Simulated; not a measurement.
# Calculated records

```json
{"subject": "AlSi: relaxing a made-up structure", "lattice_ang": [[5.3807, 0.0, 0.0], [-2.6904, 4.6598, 0.0], [0.0, 0.0, 4.2943]], "atoms": [["Si", 0.0, 0.0, 0.0], ["Si", 0.6667, 0.3333, 0.5], ["Si", 0.3333, 0.6667, 0.5], ["Al", 1.0, 0.5, 0.0], ["Al", 0.5, 0.5, 0.0], ["Al", 0.5, 0.0, 0.0]], "method": "DFT, PBE, plane-wave PAW, files of the set soft_1, scalar-relativistic, no spin, cell and ions relaxed at zero pressure; PAW set soft_1 (and 1 further level or step)", "program": "unnamed code", "settings_of_one_run": "cutoff 420 eV, 6×6×7 k-mesh, Fermi-Dirac occupations, smearing width 0.05 eV, PAW set soft 1", "cost": "2 runs, 9.1 s in all on 4 threads of Arm Neoverse V1, shared host (the runs of this entry)", "notes": "Bands cross the Fermi level, so it is a metal or semimetal at this level. The electron count is odd, which forces that without spin polarisation or a larger cell.", "results": {"space_group_relaxed": "P6/mmm", "conventional_cell": "a = 5.381, b = 5.381, c = 4.294 Å; α = 90.0°, β = 90.0°, γ = 120.0°", "volume_per_atom": "17.95 Å³ (guess 14.30)"}}
```

[Logs are printed without paths, hosts, clocks, repeated set-up lines and the standing remarks that a program may print on its own settings, such as how far it seeks lower states.]

[Hosts, paths, dates, database ids (printed as entryN), source tags and the programs' standing remarks are cut or masked in the printed files.]
